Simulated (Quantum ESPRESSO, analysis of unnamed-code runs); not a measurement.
Some values are withheld and marked by numbers in brackets.

### Vibrations at Mg_B in BN (F-43m) from displaced atoms (Quantum ESPRESSO)

The cell holds 64 atoms: 31 B, 32 N and 1 Mg. Cell: a = 7.169 Å, b = 7.169 Å, c = 7.169 Å, α = 90.0°, β = 90.0°, γ = 90.0°. It derives from BN. Nearest the centre at fractional (0.500, 0.500, 0.500): Mg57 at 0.00 Å, N46 at 1.80 Å, N53 at 1.80 Å, N31 at 1.80 Å, N8 at 1.81 Å, B59 at 2.56 Å, B60 at 2.56 Å, B44 at 2.56 Å. The cell carries charge −1.

- method: Quantum ESPRESSO plane-wave DFT, LDA, GBRV 1.5 LDA potentials; relaxation of all atoms of a defect supercell at fixed charge in a uniform background (and 2 further levels or steps)
- program: Quantum ESPRESSO 7.5 and analysis of the unnamed code runs 0.2.0
- settings of one run: cutoff 612.256 eV, 140 bands, valence N: 5.0, B: 3.0, Mg: 10.0 e, potential kinds N: us, B: us, Mg: us, LDA form PZ81
- cost: 31 runs, 7.7 min in all on 4 MPI ranks of Arm Neoverse V1, shared host (the runs of this entry)
- notes: The cell carries charge −1 in a uniform background. Limits: harmonic modes at zero temperature, one cell at the zone centre, and LDA’s own bond lengths, which move frequencies by a few per cent; hydrogen in a bridge or a short hydrogen bond is strongly anharmonic, and modes on the outer displaced atoms depend on the cut.
- atoms displaced: 5
- highest modes: [1]
- highest mode lies on: 4 N atoms, share 0.79

Q: Give the missing entries.

[1] highest modes (MgB31N32 (Mg_B)): 1009 (3 modes), 942, 921 (2 modes), 919 (3 modes) cm⁻¹. The highest mode lies at 1009 cm⁻¹, with a share of 0.79 on 4 N atoms.

[Hosts, paths, dates, database ids (printed as entryN), source tags and the programs' standing remarks are cut or masked in the printed files.]
